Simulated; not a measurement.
# Simulated STM of W(110)-(2x2)-Cs, longbridge site

Aim: Tersoff-Hamann images and vacuum spectra of W(110)-(2x2)-Cs, longbridge site.

Main program and level: unnamed code; plane-wave DFT, PBE-D3(BJ), built-in PAW, in the first sound run; inputs show where later runs differ.

## (1) The starting structure

The cell holds 17 atoms: 16 W and 1 Cs. Cell: a = 5.473 Å, b = 5.473 Å, c = 27.530 Å, α = 90.0°, β = 90.0°, γ = 70.5°. Vacuum lies along c.

## (2) Relaxation

The structure is relaxed first, because levels and dipoles at a surface follow the positions of the outer atoms.

Input file input.yaml:

```yaml
crystal:
  lattice:
    - [5.4732805519, 0.0, 0.0]
    - [1.8244268506, 5.1602583915, 0.0]
    - [0.0, 0.0, 27.5304526349]
  atoms:
    - { symbol: W, position: [0.0, 0.0, 0.3087490101] }
    - { symbol: W, position: [0.0, 0.5, 0.3087490101] }
    - { symbol: W, position: [0.5, 0.0, 0.3087490101] }
    - { symbol: W, position: [0.5, 0.5, 0.3087490101] }
    - { symbol: W, position: [0.25, 0.25, 0.3899121301] }
    - { symbol: W, position: [0.25, 0.75, 0.3899121301] }
    - { symbol: W, position: [0.75, 0.25, 0.3899121301] }
    - { symbol: W, position: [0.75, 0.75, 0.3899121301] }
    - { symbol: W, position: [0.0, 0.0, 0.47107525] }
    - { symbol: W, position: [0.0, 0.5, 0.47107525] }
    - { symbol: W, position: [0.5, 0.0, 0.47107525] }
    - { symbol: W, position: [0.5, 0.5, 0.47107525] }
    - { symbol: W, position: [0.25, 0.25, 0.5522383699] }
    - { symbol: W, position: [0.25, 0.75, 0.5522383699] }
    - { symbol: W, position: [0.75, 0.25, 0.5522383699] }
    - { symbol: W, position: [0.75, 0.75, 0.5522383699] }
    - { symbol: Cs, position: [0.0, 0.0, 0.6912509899] }
kpoints:
  mp_grid: { grid: [6, 6, 1] }
hamiltonian:
  xc: pbe
  dispersion: d3bj
scf:
  occupations: { method: fermi_dirac, width: 0.1 }
  convergence: { dr2_threshold: 1.0e-08 }
efield:
  axis: 3
  dipole_correction: true
  ramp_position: 0.97
  ramp_width: 0.06
relax:
  f_tol: 0.015
  max_steps: 90
  constraints: [{ sites: [0, 1, 2, 3, 4, 5, 6, 7] }]
output:
  write_potential: true
  write_density: true
  volumetric_format: npy
```

Launch:

```bash
$ dft run input.yaml --threads 4 --pin off --max-ram 12288MiB --backend cpu --events-out ev --progress --plain --runs-dir out
```

Numbers of over 12 decimals in the logs are rounded to 6 here.

Output:

```text
Engine: dft, x86_64-unknown-linux-gnu
Pseudopotentials: kind: paw
Pseudopotential: W, paw, valence charge 14, recommended cutoff 420 eV (normal), W.paw
Pseudopotential: Cs, paw, valence charge 9, recommended cutoff 420 eV (normal), Cs.paw
Functional definition: PBE
  parameter kappa = 0.804
  parameter beta = 0.066725
  exchange = pbe_x(kappa = kappa, mu = beta*pi^2/3)
  correlation = pbe_c(beta = beta)
Crystal: 17 atoms, lattice volume = 777.557 Å³
Basis set: ecut = 420 eV, 15237 PW (Γ), exchange–correlation on 80×80×384 points (8 copies of the dense FFT grid, shifted against one another)
Bands: 140, of which v1, the nominal top of the filled ones, is band 117 counted from 1 (116 counted from 0)
Symmetry: 4 space group operations
Space group: Cmm2 (ITA 35), of the structure as read, at distance tolerance 9.2e-5 Å
k-points: 13 of 36
Non-local potential: W, projectors of the file, l = 0: 3, l = 1: 2, l = 2: 2, l = 3: 1
Non-local potential: Cs, projectors of the file, l = 0: 3, l = 1: 2, l = 2: 2, l = 3: 2
PAW form: soft (Blöchl's): semilocal exchange-correlation on the pseudo side does not see the compensation charge
PAW one-centre angular grid: W, 590 points (default); XC on 64 Gauss nodes
PAW one-centre angular grid: Cs, 194 points (default); XC on 64 Gauss nodes
Initial density: superposition of atomic densities (neutral atoms: chi_scale 0, normalization atom), corrected by the library's trained network
Initial wavefunctions: pseudopotential atomic-orbital guess
Functional: x = pbe(κ = 0.804, μ = 0.219515), c = pbe(β = 0.066725)
SCF iter   1: F=—  HF=-171826.332895 eV  |F-HF|=—  |Δ(HF+E_count)|=         —  Δρ=9.72e-3  dr2=1.60e1  ethr=1.77e-3  p=0.591 e·Å  D=1.37e-1 V/Å  ΔV_dip=-3.79 eV  dr2_dipole=1.00e1  V_vac-E_F(+/−)=1.45/5.24 eV  ⟨swp⟩=11.2  Hψ=9767  notcnv=0
efield: sawtooth ramp at fractional position 0.9700 (set: `efield.ramp_position`, or a place that a band, a saddle search or an elastic batch's reference lends), width 0.0600; the density the first Hamiltonian is built on has a dipole p = 0.591 e·Å; the dipole correction subtracts the counter field D = 1.37e-1 V/Å, which shifts the + side's vacuum level by -3.79 eV against the − side's; the planar-averaged density in the ramp window peaks in size at 2.3e-5 e/Å³
preconditioner: auto → LDOS  [metal: Δε(μ)=0.021 eV  Ē_g=4.856 eV  σ=0.100 eV  W_gap=0.05  n_scr=134 (ndim 8)  ℏωp=13.5 eV  f_vac=0.546  D(μ)=14.45/eV (n_scr^D=90)  β→1.0]
SCF iter   2: F=—  HF=-171825.952144 eV  |F-HF|=—  |Δ(HF+E_count)|=   3.81e-1  Δρ=4.21e-3  dr2=1.13e0  ethr=1.77e-3  p=0.493 e·Å  D=1.15e-1 V/Å  ΔV_dip=-3.16 eV  dr2_dipole=2.49e-3  V_vac-E_F(+/−)=1.76/4.92 eV  ⟨swp⟩=3.7  Hψ=2832  notcnv=0
SCF iter   3: F=—  HF=-171825.897425 eV  |F-HF|=—  |Δ(HF+E_count)|=   5.47e-2  Δρ=1.21e-3  dr2=5.67e-2  ethr=4.83e-4  p=0.477 e·Å  D=1.11e-1 V/Å  ΔV_dip=-3.06 eV  dr2_dipole=6.82e-3  V_vac-E_F(+/−)=1.85/4.91 eV  ⟨swp⟩=2.5  Hψ=2702  notcnv=0
SCF iter   4: F=—  HF=-171825.892414 eV  |F-HF|=—  |Δ(HF+E_count)|=   5.01e-3  Δρ=2.98e-4  dr2=4.41e-3  ethr=2.43e-5  p=0.474 e·Å  D=1.10e-1 V/Å  ΔV_dip=-3.04 eV  dr2_dipole=8.55e-4  V_vac-E_F(+/−)=1.88/4.91 eV  ⟨swp⟩=3.3  Hψ=3309  notcnv=0
SCF iter   5: F=—  HF=-171825.892032 eV  |F-HF|=—  |Δ(HF+E_count)|=   3.82e-4  Δρ=8.31e-5  dr2=8.03e-4  ethr=1.89e-6  p=0.470 e·Å  D=1.09e-1 V/Å  ΔV_dip=-3.01 eV  dr2_dipole=2.83e-4  V_vac-E_F(+/−)=1.89/4.91 eV  ⟨swp⟩=2.5  Hψ=2660  notcnv=0
SCF iter   6: F=—  HF=-171825.892091 eV  |F-HF|=—  |Δ(HF+E_count)|=   5.91e-5  Δρ=3.05e-5  dr2=8.54e-5  ethr=3.44e-7  p=0.467 e·Å  D=1.09e-1 V/Å  ΔV_dip=-2.99 eV  dr2_dipole=3.86e-5  V_vac-E_F(+/−)=1.91/4.90 eV  ⟨swp⟩=2.2  Hψ=2589  notcnv=0
SCF iter   7: F=—  HF=-171825.892015 eV  |F-HF|=—  |Δ(HF+E_count)|=   7.61e-5  Δρ=1.68e-5  dr2=2.10e-5  ethr=3.66e-8  p=0.464 e·Å  D=1.08e-1 V/Å  ΔV_dip=-2.97 eV  dr2_dipole=5.53e-6  V_vac-E_F(+/−)=1.93/4.90 eV  ⟨swp⟩=2.7  Hψ=2599  notcnv=0
SCF iter   8: F=—  HF=-171825.892024 eV  |F-HF|=—  |Δ(HF+E_count)|=   9.47e-6  Δρ=9.60e-6  dr2=5.21e-6  ethr=9.02e-9  p=0.462 e·Å  D=1.08e-1 V/Å  ΔV_dip=-2.96 eV  dr2_dipole=1.61e-6  V_vac-E_F(+/−)=1.94/4.90 eV  ⟨swp⟩=3.2  Hψ=2669  notcnv=0
SCF iter   9: F=—  HF=-171825.892809 eV  |F-HF|=—  |Δ(HF+E_count)|=   7.85e-4  Δρ=4.29e-6  dr2=1.06e-6  ethr=2.24e-9  p=0.462 e·Å  D=1.07e-1 V/Å  ΔV_dip=-2.96 eV  dr2_dipole=5.62e-7  V_vac-E_F(+/−)=1.95/4.90 eV  ⟨swp⟩=2.6  Hψ=2585  notcnv=0
SCF iter  10: F=—  HF=-171825.892810 eV  |F-HF|=—  |Δ(HF+E_count)|=   9.11e-8  Δρ=2.52e-6  dr2=1.82e-7  ethr=4.53e-10  p=0.462 e·Å  D=1.07e-1 V/Å  ΔV_dip=-2.96 eV  dr2_dipole=1.63e-11  V_vac-E_F(+/−)=1.95/4.90 eV  ⟨swp⟩=2.9  Hψ=2890  notcnv=0
SCF iter  11: F=-171825.892810 eV  HF=-171825.892810 eV  |F-HF|=5.27e-9  |Δ(HF+E_count)|=   6.23e-9  Δρ=6.27e-7  dr2=9.90e-9  ethr=4.29e-12  p=0.462 e·Å  D=1.07e-1 V/Å  ΔV_dip=-2.96 eV  dr2_dipole=2.60e-10  V_vac-E_F(+/−)=1.95/4.90 eV  ⟨swp⟩=10.5  Hψ=15222  notcnv=0
WARN: efield: at this solve's end the planar-averaged density reaches 1.64e-5 e/Å³ inside the ramp window [0.9337, 0.0663] (bound 1e-5 e/Å³); the window's nearer edge stands 6.67 Å from this solve's nearest atom along the axis. Its work functions, free energy, forces, stress, dipole, levels and responses can be off, and this figure does not tell by how much. A short vacuum, a low `basis.ecutwfc` or `basis.ecutrho_ratio` and negative occupations (`scf.occupations.method`) can put density there. See the manual's quickstart, § The vacuum guard
SCF 1 converged in 11 iterations: F = -171825.892810 eV  dr2 = 9.90e-9
  greatest PAW one-centre occupation: 1.000 electrons in one spin orbital (limit 2), on the W atom at site 14 (counted from 0), in its partial waves of l = 0
relax step   1: F+E_penalty+E_count = -171825.89280951 eV  Δ(F+E_penalty+E_count) = +0.000e0 eV  max|allowed force component| = 5.983e-1 eV/Å  Δτ_max = 0.0000 Å  (11 SCF iters, accepted)
Initial density: handed on by an earlier stage of this run
Initial wavefunctions: those handed on with the density
iter 1 solved again at ethr=4.69e-4 eV; its pass at ethr=3.10e-3 eV (dr2=1.09e0 eV) is discarded
SCF iter   1: F=—  HF=-171825.942212 eV  |F-HF|=—  |Δ(HF+E_count)|=         —  Δρ=5.94e-3  dr2=1.13e0  ethr=4.69e-4  p=0.462 e·Å  D=1.07e-1 V/Å  ΔV_dip=-2.96 eV  dr2_dipole=1.16e-3  V_vac-E_F(+/−)=1.96/4.92 eV  ⟨swp⟩=1.9  Hψ=6694  notcnv=0
[...]
relax step   6: F+E_penalty+E_count = -171826.13126414 eV  Δ(F+E_penalty+E_count) = -4.404e-2 eV  max|allowed force component| = 6.551e-2 eV/Å  Δτ_max = 0.1952 Å  (10 SCF iters, accepted)
[...]
relax step   7: F+E_penalty+E_count = -171826.13299865 eV  Δ(F+E_penalty+E_count) = -1.735e-3 eV  max|allowed force component| = 4.041e-2 eV/Å  Δτ_max = 0.0552 Å  (8 SCF iters, accepted)
SCF iter   1: F=—  HF=-171826.132888 eV  |F-HF|=—  |Δ(HF+E_count)|=         —  Δρ=2.43e-4  dr2=8.36e-4  ethr=2.82e-6  p=0.522 e·Å  D=1.21e-1 V/Å  ΔV_dip=-3.34 eV  dr2_dipole=1.91e-4  V_vac-E_F(+/−)=1.56/4.90 eV  ⟨swp⟩=3.0  Hψ=3254  notcnv=0
efield: sawtooth ramp at fractional position 0.9700 (set: `efield.ramp_position`, or a place that a band, a saddle search or an elastic batch's reference lends), width 0.0600; the density the first Hamiltonian is built on has a dipole p = 0.522 e·Å; the dipole correction subtracts the counter field D = 1.21e-1 V/Å, which shifts the + side's vacuum level by -3.34 eV against the − side's; the planar-averaged density in the ramp window peaks in size at 6.1e-6 e/Å³
preconditioner: auto → LDOS  [metal: Δε(μ)=0.017 eV  Ē_g=4.872 eV  σ=0.100 eV  W_gap=0.04  n_scr=134 (ndim 8)  ℏωp=13.5 eV  f_vac=0.551  D(μ)=12.82/eV (n_scr^D=76)  β→1.0]
SCF iter   2: F=—  HF=-171826.132855 eV  |F-HF|=—  |Δ(HF+E_count)|=   3.31e-5  Δρ=1.14e-4  dr2=2.50e-4  ethr=3.59e-7  p=0.522 e·Å  D=1.21e-1 V/Å  ΔV_dip=-3.34 eV  dr2_dipole=1.91e-5  V_vac-E_F(+/−)=1.56/4.90 eV  ⟨swp⟩=2.1  Hψ=2862  notcnv=0
SCF iter   3: F=—  HF=-171826.132838 eV  |F-HF|=—  |Δ(HF+E_count)|=   1.63e-5  Δρ=5.42e-5  dr2=5.39e-5  ethr=1.07e-7  p=0.521 e·Å  D=1.21e-1 V/Å  ΔV_dip=-3.34 eV  dr2_dipole=2.58e-7  V_vac-E_F(+/−)=1.56/4.90 eV  ⟨swp⟩=2.8  Hψ=2831  notcnv=0
SCF iter   4: F=—  HF=-171826.132791 eV  |F-HF|=—  |Δ(HF+E_count)|=   4.76e-5  Δρ=7.20e-6  dr2=9.63e-7  ethr=2.31e-8  p=0.521 e·Å  D=1.21e-1 V/Å  ΔV_dip=-3.34 eV  dr2_dipole=1.50e-7  V_vac-E_F(+/−)=1.56/4.90 eV  ⟨swp⟩=2.9  Hψ=2788  notcnv=0
SCF iter   5: F=—  HF=-171826.133578 eV  |F-HF|=—  |Δ(HF+E_count)|=   7.88e-4  Δρ=4.24e-6  dr2=3.36e-7  ethr=4.13e-10  p=0.521 e·Å  D=1.21e-1 V/Å  ΔV_dip=-3.34 eV  dr2_dipole=2.83e-8  V_vac-E_F(+/−)=1.56/4.90 eV  ⟨swp⟩=3.2  Hψ=3489  notcnv=0
SCF iter   6: F=—  HF=-171826.133578 eV  |F-HF|=—  |Δ(HF+E_count)|=   1.34e-9  Δρ=1.27e-6  dr2=2.60e-8  ethr=1.44e-10  p=0.521 e·Å  D=1.21e-1 V/Å  ΔV_dip=-3.34 eV  dr2_dipole=2.32e-11  V_vac-E_F(+/−)=1.56/4.90 eV  ⟨swp⟩=2.5  Hψ=2969  notcnv=0
SCF iter   7: F=-171826.133578 eV  HF=-171826.133578 eV  |F-HF|=1.72e-9  |Δ(HF+E_count)|=   1.72e-9  Δρ=3.67e-7  dr2=2.05e-9  ethr=4.29e-12  p=0.521 e·Å  D=1.21e-1 V/Å  ΔV_dip=-3.34 eV  dr2_dipole=5.87e-10  V_vac-E_F(+/−)=1.56/4.90 eV  ⟨swp⟩=11.2  Hψ=13497  notcnv=0
SCF 8 converged in 7 iterations: F = -171826.133578 eV  dr2 = 2.05e-9
relax step   8: F+E_penalty+E_count = -171826.13357848 eV  Δ(F+E_penalty+E_count) = -5.798e-4 eV  max|allowed force component| = 2.137e-3 eV/Å  Δτ_max = 0.0128 Å  (7 SCF iters, accepted)
NSCF: frozen V_eff on 13 k-points
the band table was solved once a step of the walk had ended and its energy, with any forces and stress, was formed, with the checks that follow a solve (8121 applications of the Hamiltonian). They found nothing against the state; the energy, forces and stress were not computed again (output.eigenvalues in the input reference)
WARN: The output density's exchange-correlation potential varies sharply where the density is thin. Do not read a vacuum level from v_tot or v_xc, or from such a field of the output density. On a cell that repeats whose density bears no net charge and no dipole along the vacuum's axis use v_es (v_loc + v_h of the components); under efield.dipole_correction with no amplitude use v_es + v_field, which holds any externa [...]
SCF converged after 7 iterations
Free energy (F): -171826.133578 eV
Harris-Foulkes:  -171826.133578 eV  (|F-HF|=1.72e-9)
Internal energy: -171825.719053 eV  (E = F + TS)
E sigma→0 (E₀):  -171825.926316 eV
Entropy (-TS):   -0.414526 eV (-24.384 meV/atom)
Fermi energy:    5.957393 eV
Dipole field:    D = 0.121297 V/Å  (p = 0.521220 e·Å, saw-weighted, corrected)
Work function:   Φ+ = 1.5630 eV   Φ− = 4.9025 eV
Levels:          The Fermi level and band energies are counted from a zero that moves with the ramp; work functions are not
--- Per-component energies (eV) ---
  E_band       = -5046.630715
  E_kinetic    = 7317.168572
  E_local      = -352516.472391  (includes V_loc(G=0)·N_el)
  E_nonlocal   = 48.089635
  E_hartree    = 173002.060544
  E_xc         = -4429.899943
  E_vxc        = -3926.773341  (∫ρ·V_xc dr)
  E_paw        = -142066.753541  (= ΣΔE_a)
  E_vpaw       = -2019.896073  (= ΣTr[D̂ρ^β])
  E_aug_tail   = -0.000941  (compensation charges beyond the density's cutoff)
  E_efield     = 0.031611  (sawtooth field / dipole correction)
  E_vefield    = 47.150713  (∫n·V_field dr)
  E_ewald      = 146828.439575
  E_disp       = -8.382174  (pairwise vdW)
  E_smearing   = -0.414526  (= −TS)
  E_closure    = 0.000000  (closes the sum)
  Σ components = -171826.133578   (vs F -171826.133578, Δ=0.00e0)
--- Forces (eV/Å), atoms counted from 1 ---
  atom   1  W     -0.00000000     0.00000000     0.50821814
  atom   2  W     -0.00000000     0.00000000     0.49082899
  atom   3  W     -0.00000000     0.00000000     0.49082899
  atom   4  W     -0.00000000     0.00000000     0.50633889
  atom   5  W      0.00116188     0.00082158    -0.47993775
  atom   6  W     -0.01415108     0.02001265    -0.51888926
  atom   7  W      0.01415108    -0.02001265    -0.51888926
  atom   8  W     -0.00116188    -0.00082158    -0.47993775
  atom   9  W      0.00000000     0.00000000    -0.00097104
  atom  10  W      0.00000000     0.00000000     0.00082422
  atom  11  W     -0.00000000     0.00000000     0.00082422
  atom  12  W      0.00000000     0.00000000    -0.00213683
  atom  13  W      0.00071922     0.00050857    -0.00007629
  atom  14  W     -0.00069785     0.00098691     0.00103804
  atom  15  W      0.00069785    -0.00098691     0.00103804
  atom  16  W     -0.00071922    -0.00050857    -0.00007629
  atom  17  Cs    -0.00000000    -0.00000000     0.00091619
  max |Σ_I F_I| component: 5.87e-5 eV/Å
--- Band table (eV; the first three rows and the last of 13) ---
  k-point 0: bands = [... 113 lower, 6.4878, 6.5211, 6.6081, 6.6441, 6.6733, 6.8087, 7.0350, 7.0770, ... 19 higher]
  k-point 1: bands = [... 113 lower, 5.9668, 6.1481, 6.2268, 6.3552, 6.4379, 6.9881, 7.0359, 7.1285, ... 19 higher]
  k-point 2: bands = [... 113 lower, 5.5046, 5.5407, 5.8657, 5.9172, 6.1778, 6.3990, 6.5571, 6.6559, ... 19 higher]
  k-point 12: bands = [... 113 lower, 5.1608, 5.1965, 5.2388, 5.3726, 5.3780, 5.5793, 5.5911, 6.0448, ... 19 higher]
--- Relaxed structure (8 steps of the walk, 7 accepted, 0 SCFs on fresh bases) ---
  F+E_penalty+E_count = -171826.13357848 eV   max|allowed force component| = 2.137e-3 eV/Å
  atoms:
    - { symbol: W, position: [0.0, 0.0, 0.308749] }
    - { symbol: W, position: [-2.7755575615628914e-17, 0.5, 0.308749] }
    - { symbol: W, position: [0.5, 0.0, 0.308749] }
    - { symbol: W, position: [0.5, 0.5, 0.308749] }
    - { symbol: W, position: [0.25, 0.25, 0.389912] }
    - { symbol: W, position: [0.250000, 0.750000, 0.389912] }
    - { symbol: W, position: [0.750000, 0.250000, 0.389912] }
    - { symbol: W, position: [0.750000, 0.750000, 0.389912] }
    - { symbol: W, position: [0, 0, 0.471327] }
    - { symbol: W, position: [-2.7755575615628914e-17, 0.5, 0.471288] }
    - { symbol: W, position: [0.5, 0.0, 0.471288] }
    - { symbol: W, position: [0.5, 0.5, 0.471335] }
    - { symbol: W, position: [0.249218, 0.249218, 0.551151] }
    - { symbol: W, position: [0.252150, 0.747850, 0.550561] }
    - { symbol: W, position: [0.747850, 0.252150, 0.550561] }
    - { symbol: W, position: [0.750782, 0.750782, 0.551151] }
    - { symbol: Cs, position: [5.8425323862484544e-18, 0, 0.670326] }
```

The job ended after 2.7 min (4 threads of Intel Xeon 6975P-C (Granite Rapids), shared host; peak memory 2.7 GiB; 10 min of CPU time).

The steps of the relaxation:

```csv
step,energy less that of the first step (eV),largest force component (eV/Å)
1,0.0000,0.5983
2,0.0646,1.1159
3,-0.0798,0.5577
4,-0.1302,0.5032
5,-0.1944,0.3582
6,-0.2385,0.0655
7,-0.2402,0.0404
8,-0.2408,0.0021
```

Relaxation step 2 was tried and not accepted.

Forces are held to the 4 operations that the run works with; a distortion that breaks them can't arise in this run.

The atoms that moved most (Å):

| atom | dx | dy | dz | length |
| --- | --- | --- | --- | --- |
| Cs17 | 0.000 | 0.000 | -0.576 | 0.576 |
| W15 | -0.008 | 0.011 | -0.046 | 0.048 |
| W14 | 0.008 | -0.011 | -0.046 | 0.048 |
| W16 | 0.006 | 0.004 | -0.030 | 0.031 |
| W13 | -0.006 | -0.004 | -0.030 | 0.031 |
| W12 | 0.000 | 0.000 | 0.007 | 0.007 |
| W9 | 0.000 | 0.000 | 0.007 | 0.007 |
| W10 | 0.000 | 0.000 | 0.006 | 0.006 |

Final coordinates:

```cif
data_structure
_symmetry_space_group_name_H-M 'P 1'
_symmetry_Int_Tables_number 1
_cell_length_a 5.4733
_cell_length_b 5.4733
_cell_length_c 27.5305
_cell_angle_alpha 90.000
_cell_angle_beta 90.000
_cell_angle_gamma 70.529
_cell_volume 777.56
loop_
_atom_site_label
_atom_site_type_symbol
_atom_site_fract_x
_atom_site_fract_y
_atom_site_fract_z
_atom_site_occupancy
W1 W 0.00000 0.00000 0.30875 1
W2 W 0.00000 0.50000 0.30875 1
W3 W 0.50000 0.00000 0.30875 1
W4 W 0.50000 0.50000 0.30875 1
W5 W 0.25000 0.25000 0.38991 1
W6 W 0.25000 0.75000 0.38991 1
W7 W 0.75000 0.25000 0.38991 1
W8 W 0.75000 0.75000 0.38991 1
W9 W 0.00000 0.00000 0.47133 1
W10 W 0.00000 0.50000 0.47129 1
W11 W 0.50000 0.00000 0.47129 1
W12 W 0.50000 0.50000 0.47134 1
W13 W 0.24922 0.24922 0.55115 1
W14 W 0.25215 0.74785 0.55056 1
W15 W 0.74785 0.25215 0.55056 1
W16 W 0.75078 0.75078 0.55115 1
Cs17 Cs 0.00000 0.00000 0.67033 1
```

This step gave:

```yaml
energy_at_zero_smearing: -171825.9263 eV
work_function_upper_face: 1.563 eV
work_function_lower_face: 4.903 eV
dipole_along_the_normal: 0.5212 e·Å
step_between_the_vacuum_levels: -3.340 eV
```

The relaxation took 8 steps and lowered the energy by 0.24 eV; the largest force on the free atoms ends at 0.0021 eV/Å.

The work function of the upper face is 1.56 eV.

[end of part 1 of 3]

[Logs are printed without paths, hosts, clocks, repeated set-up lines and the standing remarks that a program may print on its own settings, such as how far it seeks lower states.]

[Hosts, paths, dates, database ids (printed as entryN), source tags and the programs' standing remarks are cut or masked in the printed files.]
